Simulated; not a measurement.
# A breaking trace: S, between Cu (111) faces with pyramids, part 2 of 5

Aim: conductance and force as the electrodes are drawn apart.

DFT PBE, plane waves, PAW; relaxation of a junction, electrodes held but for their tips (the session's first sound run).

So far. Step 2 (Relaxation of the scattering region, displacement 0 Å): The largest force component on a free atom ends at 0.006 eV/Å, under the limit of 0.05. The apex atoms end 4.33 Å apart, and their nearest bridge atoms lie at 2.16 Å (Cu–S) and 2.16 Å (Cu–S).

**3. Transmission, displacement 0 Å**

This step: DFT PBE, plane waves, PAW; transmission of a junction between electrodes.

The cell is now read as a scatterer between two semi-infinite leads, named by two sites one period apart. The scattering states in its self-consistent potential are matched to the leads' states at each energy. A mesh across the current samples the surface zone of the faces.

The input, input.yaml:

```yaml
crystal:
  lattice:
    - [7.7003928471, 0.0, 0.0]
    - [3.8501964236, 6.6687358247, 0.0]
    - [0.0, 0.0, 23.1190238876]
  atoms:
    - { symbol: Cu, position: [0.722222222, 0.722222222, 0.0] }
    - { symbol: Cu, position: [0.722222222, 0.055555556, 0.0] }
    - { symbol: Cu, position: [0.722222222, 0.388888889, 0.0] }
    - { symbol: Cu, position: [0.055555556, 0.722222222, 0.0] }
    - { symbol: Cu, position: [0.0555555557, 0.0555555557, 0.0] }
    - { symbol: Cu, position: [0.0555555557, 0.3888888887, 0.0] }
    - { symbol: Cu, position: [0.388888889, 0.722222222, 0.0] }
    - { symbol: Cu, position: [0.3888888887, 0.0555555557, 0.0] }
    - { symbol: Cu, position: [0.388888889, 0.388888889, 0.0] }
    - { symbol: Cu, position: [0.8333333333, 0.8333333333, 0.090651815] }
    - { symbol: Cu, position: [0.833333333, 0.166666667, 0.090651815] }
    - { symbol: Cu, position: [0.833333333, 0.5, 0.090651815] }
    - { symbol: Cu, position: [0.166666667, 0.833333333, 0.090651815] }
    - { symbol: Cu, position: [0.1666666667, 0.1666666667, 0.090651815] }
    - { symbol: Cu, position: [0.166666667, 0.5, 0.090651815] }
    - { symbol: Cu, position: [0.5, 0.833333333, 0.090651815] }
    - { symbol: Cu, position: [0.5, 0.166666667, 0.090651815] }
    - { symbol: Cu, position: [0.5, 0.5, 0.090651815] }
    - { symbol: Cu, position: [0.9444444443, 0.9444444443, 0.18130363] }
    - { symbol: Cu, position: [0.944444444, 0.277777778, 0.18130363] }
    - { symbol: Cu, position: [0.9444444443, 0.6111111113, 0.18130363] }
    - { symbol: Cu, position: [0.277777778, 0.944444444, 0.18130363] }
    - { symbol: Cu, position: [0.277777778, 0.277777778, 0.18130363] }
    - { symbol: Cu, position: [0.277777778, 0.611111111, 0.18130363] }
    - { symbol: Cu, position: [0.6111111113, 0.9444444443, 0.18130363] }
    - { symbol: Cu, position: [0.611111111, 0.277777778, 0.18130363] }
    - { symbol: Cu, position: [0.611111111, 0.611111111, 0.18130363] }
    - { symbol: Cu, position: [0.3936379104, 0.3936379104, 0.2694821405] }
    - { symbol: Cu, position: [0.7127241793, 0.3936379104, 0.2694821405] }
    - { symbol: Cu, position: [0.3936379104, 0.7127241793, 0.2694821405] }
    - { symbol: Cu, position: [0.5, 0.5, 0.361099411] }
    - { symbol: S, position: [0.5, 0.5, 0.4546740925] }
    - { symbol: Cu, position: [0.5, 0.5, 0.548248774] }
    - { symbol: Cu, position: [0.6063620896, 0.6063620896, 0.6398660445] }
    - { symbol: Cu, position: [0.2872758207, 0.6063620896, 0.6398660445] }
    - { symbol: Cu, position: [0.6063620896, 0.2872758207, 0.6398660445] }
    - { symbol: Cu, position: [0.388888889, 0.388888889, 0.728044555] }
    - { symbol: Cu, position: [0.388888889, 0.722222222, 0.728044555] }
    - { symbol: Cu, position: [0.3888888887, 0.0555555557, 0.728044555] }
    - { symbol: Cu, position: [0.722222222, 0.388888889, 0.728044555] }
    - { symbol: Cu, position: [0.722222222, 0.722222222, 0.728044555] }
    - { symbol: Cu, position: [0.722222222, 0.055555556, 0.728044555] }
    - { symbol: Cu, position: [0.0555555557, 0.3888888887, 0.728044555] }
    - { symbol: Cu, position: [0.055555556, 0.722222222, 0.728044555] }
    - { symbol: Cu, position: [0.0555555557, 0.0555555557, 0.728044555] }
    - { symbol: Cu, position: [0.5, 0.5, 0.81869637] }
    - { symbol: Cu, position: [0.5, 0.833333333, 0.81869637] }
    - { symbol: Cu, position: [0.5, 0.166666667, 0.81869637] }
    - { symbol: Cu, position: [0.833333333, 0.5, 0.81869637] }
    - { symbol: Cu, position: [0.8333333333, 0.8333333333, 0.81869637] }
    - { symbol: Cu, position: [0.833333333, 0.166666667, 0.81869637] }
    - { symbol: Cu, position: [0.166666667, 0.5, 0.81869637] }
    - { symbol: Cu, position: [0.166666667, 0.833333333, 0.81869637] }
    - { symbol: Cu, position: [0.1666666667, 0.1666666667, 0.81869637] }
    - { symbol: Cu, position: [0.611111111, 0.611111111, 0.909348185] }
    - { symbol: Cu, position: [0.6111111113, 0.9444444443, 0.909348185] }
    - { symbol: Cu, position: [0.611111111, 0.277777778, 0.909348185] }
    - { symbol: Cu, position: [0.9444444443, 0.6111111113, 0.909348185] }
    - { symbol: Cu, position: [0.9444444443, 0.9444444443, 0.909348185] }
    - { symbol: Cu, position: [0.944444444, 0.277777778, 0.909348185] }
    - { symbol: Cu, position: [0.277777778, 0.611111111, 0.909348185] }
    - { symbol: Cu, position: [0.277777778, 0.944444444, 0.909348185] }
    - { symbol: Cu, position: [0.277777778, 0.277777778, 0.909348185] }
kpoints:
  mp_grid: { grid: [4, 4, 1] }
scf:
  occupations: { method: fermi_dirac, width: 0.1 }
hamiltonian:
  xc: pbe
output:
  transmission:
    leads: [[54, 0]]
    e_range: [-0.42, 0.42]
    de: 0.035
    kmesh: [4, 4]
  write_potential: true
  write_density: true
  volumetric_format: npy
```

Run with:

```console
$ dft run input.yaml --threads 16 --pin off --max-ram 61440MiB --backend cuda --events-out ev --progress --plain --runs-dir out --max-vram 78GiB
```

Numbers of over 12 decimals in the logs are rounded to 6 here.

The program printed:

```text
[...]
Crystal: 63 atoms, lattice volume = 1187.205 Å³
Basis set: ecut = 420 eV, 23195 PW (Γ)
Bands: 711, of which v1, the nominal top of the filled ones, is band 592 counted from 1 (591 counted from 0)
Symmetry: 12 space group operations
[...]
k-points: 4 of 16
[...]
SCF iter   1: F=—  HF=-411650.461293 eV  |F-HF|=—  |Δ(HF+E_count)|=         —  Δρ=3.31e-3  dr2=3.89e-1  ethr=1.77e-3  ⟨swp⟩=6.0  Hψ=10896  notcnv=0  defer=150
[...]
SCF iter   6: F=—  HF=-411650.461871 eV  |F-HF|=—  |Δ(HF+E_count)|=   1.64e-4  Δρ=1.16e-4  dr2=1.86e-4  ethr=7.20e-8  ⟨swp⟩=2.0  Hψ=4069  notcnv=0  defer=341
[...]
SCF iter  10: F=—  HF=-411650.475444 eV  |F-HF|=—  |Δ(HF+E_count)|=   7.11e-7  Δρ=9.90e-6  dr2=1.23e-6  ethr=4.71e-10  ⟨swp⟩=2.2  Hψ=4378  notcnv=0  defer=338
[...]
SCF iter  12: F=-411650.475444 eV  HF=-411650.475444 eV  |F-HF|=8.39e-8  |Δ(HF+E_count)|=   4.47e-8  Δρ=2.64e-6  dr2=9.04e-8  ethr=8.45e-12  ⟨swp⟩=10.2  Hψ=15378  notcnv=0
SCF 1 converged in 12 iterations: F = -411650.475444 eV  dr2 = 9.04e-8
[...]
transmission: 29 of 116 steps passed
transmission: 54 of 116 steps passed
[...]
transmission: 116 of 116 steps passed
[...]
SCF converged after 12 iterations
[...]
--- Transmission ---
  basis      : 451 plane waves across, 29 finite elements along
  points     : 4, standing for a mesh of 4 x 4
  on the GPU : 4 of these points
  filling    : by the input's occupations and mesh, since the crystals that have channels conduct as metals do. If one of these is a semiconductor, that mesh has misplaced its level
  energies   : 25 from -0.420000 to 0.420000 eV about the Fermi level, 0.035000 eV apart; the leads are filled to 0.000000 eV, and channels, transmission and decay are at 0.000000 eV
  crystal 0  : Cu9, at the sites [54, 0], period 2.0958 Å, over 12.57 Å; its Hamiltonian steps by up to 32.0 meV: too much for a lead, lay more layers or, if its atoms are ordered, name the step of that order
    offset         : up to 0.0000 Å between an atom of the period and one for which it stands
    filled         : 18.5 meV over the level at which it is neutral
    channels       : 7.312500e0 a spin
    conductance    : 1.1020e15 S/m² at 300 K; may be off by some 0.1 % by where its bands' edges are placed, 19.2 % from the k-mesh, 0.0 % from the distance to neutral
  junction   : crystal 0 to crystal 0, -0.35 to 20.67 Å
    transmission   : 7.313853e-1 a spin
    conductance    : 1.0834e14 S/m² at 300 K (8.9755e13 on every other point, 1.0789e14 on every other energy)
    error estimate : 0.4 % from the energy spacing and 4.2 % from band edges of the leads and from resonances (wavevectors taken as independent; lower de), 32.5 % from the k-mesh, 23.7 % from the steps of its leads' Hamiltonians or their offsets (lay more layers), 0.2 % from the distance to neutral
    resistance     : 8.3235e-3 Ω µm² beyond half of each lead's own
```

The job ended after 34 s (1 × NVIDIA GB200 with 16 threads of Arm Neoverse V2, shared host; peak memory 4.9 GiB; 3.5 min of CPU time).

Reading the cycles: dr2 is the Hartree energy of the density residual (eV), the measure of convergence; HF is the Harris–Foulkes estimate of the energy, which meets the free energy F at convergence.

This step gave:

- energy at zero smearing: -411650.0426 eV
- transmission at the energy nearest the Fermi level, one spin: 0.7314
- step of the lead's Hamiltonian: 32 meV
- conductance of the junction: 0.7180 G₀
- conductance of the bulk lead, a 3×3 cell, mean over the mesh: 7.304 G₀
- channels of the bulk lead, one spin, mean over the mesh: 7.312

Table of transmission, one spin by energy, zero at the Fermi level:

```csv
energy (eV),"transmission, one spin"
-0.420,0.904
-0.385,1.25
-0.350,1.81
-0.315,2.27
-0.280,1.96
-0.245,1.41
-0.210,1.09
-0.175,0.865
-0.140,0.710
-0.105,0.621
-0.070,0.599
-0.035,0.769
0.000,0.731
0.035,0.704
0.070,0.693
0.105,0.666
0.140,0.631
0.175,0.589
0.210,0.550
0.245,0.509
0.280,0.474
0.315,0.444
0.350,0.423
0.385,0.400
0.420,0.384
```

Table of open channels of the lead, one spin by energy, zero at the Fermi level:

```csv
energy (eV),"open channels of the lead, one spin"
-0.420,6.56
-0.385,6.56
-0.350,6.56
-0.315,7.31
-0.280,7.31
-0.245,7.69
-0.210,7.69
-0.175,7.69
-0.140,7.69
-0.105,7.31
-0.070,7.31
-0.035,7.31
0.000,7.31
0.035,7.31
0.070,7.31
0.105,7.31
0.140,7.31
0.175,7.31
0.210,7.31
0.245,7.31
0.280,7.31
0.315,7.31
0.350,7.31
0.385,7.31
0.420,7.31
```

The planar mean of the electrostatic potential energy, less the Fermi level oscillates, so the rows of the table below give means over windows of 2.17 Å about each position, cut where the curve ends. Its maxima inside the range that stand out by 2 % of the span (Å: eV): 1.0: 0.102, 3.2: 0.0975, 5.3: 1.62, 7.5: 3.79, 9.4: 5.11, 11.6: 5.15, 13.6: 3.80, 15.6: 1.56, 17.9: 0.0809, 19.9: 0.104, 22.1: 0.0987. Its minima: 2.2: -17.1, 4.3: -16.5, 6.2: -2.65, 8.2: 2.60, 10.5: 3.79, 12.7: 2.59, 14.7: -2.62, 16.8: -17.0, 18.9: -17.2, 21.0: -17.0.

Planar mean of the electrostatic potential energy, less the Fermi level against z; means over each step:

```csv
z (Å),"planar mean of the electrostatic potential energy, less the Fermi level (eV)"
1.08,-8.85
3.25,-8.87
5.42,-3.34
7.59,2.44
9.77,4.31
11.93,3.96
14.11,0.923
16.27,-7.17
18.45,-8.46
20.62,-8.59
22.79,-5.71
```

By hand: the program gives 1.0834 × 10^14 S/m² over the cell's cross-section of 51.35 Å² = 5.135 × 10^-19 m², so one cell conducts 5.563 × 10^-5 S. Divided by G0 = 2e²/h = 7.748 × 10^-5 S this is 0.718 G0, a resistance of 18.0 kΩ.

The conductance is 0.718 G₀. The lead's Hamiltonian steps by 32.0 meV, which the program calls too much for a lead. The largest term of the program's error estimate is 32 %, from the k-mesh.

**4. Relaxing the junction, displacement 0.4 Å**

This step: DFT PBE, plane waves, PAW; relaxation of a junction, electrodes held but for their tips.

The electrodes are moved to a displacement of 0.4 Å, starting from the last relaxed geometry, with the added length put in thirds behind each tip atom and into one gap between the tips; the free atoms then relax.

The cell differs from the one that the last finished run ended in (c 23.119 → 23.519 Å).

The input, input.yaml:

```yaml
crystal:
  lattice:
    - [7.7003928471, 0.0, 0.0]
    - [3.8501964236, 6.6687358247, 0.0]
    - [0.0, 0.0, 23.5190238876]
  atoms:
    - { symbol: Cu, position: [0.722222222, 0.722222222, 0.0] }
    - { symbol: Cu, position: [0.722222222, 0.055555556, 0.0] }
    - { symbol: Cu, position: [0.722222222, 0.388888889, 0.0] }
    - { symbol: Cu, position: [0.055555556, 0.722222222, 0.0] }
    - { symbol: Cu, position: [0.055555556, 0.055555556, 0.0] }
    - { symbol: Cu, position: [0.055555556, 0.388888889, 0.0] }
    - { symbol: Cu, position: [0.388888889, 0.722222222, 0.0] }
    - { symbol: Cu, position: [0.388888889, 0.055555556, 0.0] }
    - { symbol: Cu, position: [0.388888889, 0.388888889, 0.0] }
    - { symbol: Cu, position: [0.833333333, 0.833333333, 0.089110053] }
    - { symbol: Cu, position: [0.833333333, 0.166666667, 0.089110053] }
    - { symbol: Cu, position: [0.833333333, 0.5, 0.089110053] }
    - { symbol: Cu, position: [0.166666667, 0.833333333, 0.089110053] }
    - { symbol: Cu, position: [0.166666667, 0.166666667, 0.089110053] }
    - { symbol: Cu, position: [0.166666667, 0.5, 0.089110053] }
    - { symbol: Cu, position: [0.5, 0.833333333, 0.089110053] }
    - { symbol: Cu, position: [0.5, 0.166666667, 0.089110053] }
    - { symbol: Cu, position: [0.5, 0.5, 0.089110053] }
    - { symbol: Cu, position: [0.944444444, 0.944444444, 0.178220107] }
    - { symbol: Cu, position: [0.944444444, 0.277777778, 0.178220107] }
    - { symbol: Cu, position: [0.944444444, 0.611111111, 0.178220107] }
    - { symbol: Cu, position: [0.277777778, 0.944444444, 0.178220107] }
    - { symbol: Cu, position: [0.277777778, 0.277777778, 0.178220107] }
    - { symbol: Cu, position: [0.277777778, 0.611111111, 0.178220107] }
    - { symbol: Cu, position: [0.611111111, 0.944444444, 0.178220107] }
    - { symbol: Cu, position: [0.611111111, 0.277777778, 0.178220107] }
    - { symbol: Cu, position: [0.611111111, 0.611111111, 0.178220107] }
    - { symbol: Cu, position: [0.39363791, 0.39363791, 0.264898921] }
    - { symbol: Cu, position: [0.712724179, 0.39363791, 0.264898921] }
    - { symbol: Cu, position: [0.39363791, 0.712724179, 0.264898921] }
    - { symbol: Cu, position: [0.5, 0.5, 0.360627179] }
    - { symbol: S, position: [0.5, 0.5, 0.452610388] }
    - { symbol: Cu, position: [0.5, 0.5, 0.550262767] }
    - { symbol: Cu, position: [0.60636209, 0.60636209, 0.645991026] }
    - { symbol: Cu, position: [0.287275821, 0.60636209, 0.645991026] }
    - { symbol: Cu, position: [0.60636209, 0.287275821, 0.645991026] }
    - { symbol: Cu, position: [0.388888889, 0.388888889, 0.73266984] }
    - { symbol: Cu, position: [0.388888889, 0.722222222, 0.73266984] }
    - { symbol: Cu, position: [0.388888889, 0.055555556, 0.73266984] }
    - { symbol: Cu, position: [0.722222222, 0.388888889, 0.73266984] }
    - { symbol: Cu, position: [0.722222222, 0.722222222, 0.73266984] }
    - { symbol: Cu, position: [0.722222222, 0.055555556, 0.73266984] }
    - { symbol: Cu, position: [0.055555556, 0.388888889, 0.73266984] }
    - { symbol: Cu, position: [0.055555556, 0.722222222, 0.73266984] }
    - { symbol: Cu, position: [0.055555556, 0.055555556, 0.73266984] }
    - { symbol: Cu, position: [0.5, 0.5, 0.821779893] }
    - { symbol: Cu, position: [0.5, 0.833333333, 0.821779893] }
    - { symbol: Cu, position: [0.5, 0.166666667, 0.821779893] }
    - { symbol: Cu, position: [0.833333333, 0.5, 0.821779893] }
    - { symbol: Cu, position: [0.833333333, 0.833333333, 0.821779893] }
    - { symbol: Cu, position: [0.833333333, 0.166666667, 0.821779893] }
    - { symbol: Cu, position: [0.166666667, 0.5, 0.821779893] }
    - { symbol: Cu, position: [0.166666667, 0.833333333, 0.821779893] }
    - { symbol: Cu, position: [0.166666667, 0.166666667, 0.821779893] }
    - { symbol: Cu, position: [0.611111111, 0.611111111, 0.910889947] }
    - { symbol: Cu, position: [0.611111111, 0.944444444, 0.910889947] }
    - { symbol: Cu, position: [0.611111111, 0.277777778, 0.910889947] }
    - { symbol: Cu, position: [0.944444444, 0.611111111, 0.910889947] }
    - { symbol: Cu, position: [0.944444444, 0.944444444, 0.910889947] }
    - { symbol: Cu, position: [0.944444444, 0.277777778, 0.910889947] }
    - { symbol: Cu, position: [0.277777778, 0.611111111, 0.910889947] }
    - { symbol: Cu, position: [0.277777778, 0.944444444, 0.910889947] }
    - { symbol: Cu, position: [0.277777778, 0.277777778, 0.910889947] }
kpoints:
  mp_grid: { grid: [2, 2, 1] }
scf:
  occupations: { method: fermi_dirac, width: 0.1 }
hamiltonian:
  xc: pbe
relax:
  constraints:
    - { sites: [0, 1, 2, 3, 4, 5, 6, 7, 8, 9, 10, 11, 12, 13, 14, 15, 16, 17, 18, 19, 20, 21, 22, 23, 24, 25, 26, 36, 37, 38, 39, 40, 41, 42, 43, 44, 45, 46, 47, 48, 49, 50, 51, 52, 53, 54, 55, 56, 57, 58, 59, 60, 61, 62] }
  f_tol: 0.05
  max_steps: 45
```

The program printed:

```text
[...]
Crystal: 63 atoms, lattice volume = 1207.746 Å³
Basis set: ecut = 420 eV, 23569 PW (Γ), exchange–correlation on 108×108×320 points (8 copies of the dense FFT grid, shifted against one another)
Bands: 711, of which v1, the nominal top of the filled ones, is band 592 counted from 1 (591 counted from 0)
Symmetry: 6 space group operations
[...]
k-points: 2 of 4
[...]
- { symbol: Cu, position: [0.055556, 0.055556, 0.0] }
    - { symbol: Cu, position: [0.055556, 0.388889, 0.0] }
    - { symbol: Cu, position: [0.388889, 0.722222, 0.0] }
    - { symbol: Cu, position: [0.388889, 0.055556, 0.0] }
[...]
- { symbol: S, position: [0.5, 0.5, 0.455472] }
[...]
- { symbol: Cu, position: [0.944444444, 0.277778, 0.910889947] }
    - { symbol: Cu, position: [0.277777778, 0.611111111, 0.910889947] }
    - { symbol: Cu, position: [0.277778, 0.944444444, 0.910889947] }
    - { symbol: Cu, position: [0.277778, 0.277777778, 0.910889947] }
[key lines of the parts left out:]
SCF converged after 8 iterations
```

Wall time 3.8 s (1 × NVIDIA GB200 with 16 threads); peak memory 1.6 GiB.

The steps of the relaxation:

```csv
step,energy less that of the first step (eV),largest force component (eV/Å)
1,0.0000,0.5635
2,-0.0152,0.4202
3,-0.0305,0.0785
4,-0.0311,0.0013
```

Forces are held to the 6 operations that the run works with; a distortion that breaks them can't arise in this run.

The atoms that moved most (Å):

```csv
atom,dx,dy,dz,length
S32,0.000,0.000,0.067,0.067
Cu28,0.009,0.005,0.028,0.030
Cu30,0.000,-0.010,0.028,0.030
Cu29,-0.009,0.005,0.028,0.030
Cu34,-0.008,-0.005,-0.028,0.030
Cu36,0.000,0.010,-0.028,0.030
Cu35,0.008,-0.005,-0.028,0.030
Cu31,0.000,0.000,0.014,0.014
```

By hand: the energy changes by +0.4906 eV over 0.40 Å, a mean force of 1.227 eV/Å × 1.602 = 1.96 nN, on the relaxations' thin mesh.

The largest force component on a free atom ends at 0.001 eV/Å, under the limit of 0.05. The apex atoms end 4.43 Å apart, and their nearest bridge atoms lie at 2.22 Å (Cu–S) and 2.22 Å (Cu–S).

(Part 2 of 5 ends here.)

[Logs are printed without paths, hosts, clocks, repeated set-up lines and the standing remarks that a program may print on its own settings, such as how far it seeks lower states.]

[Hosts, paths, dates, database ids (printed as entryN), source tags and the programs' standing remarks are cut or masked in the printed files.]
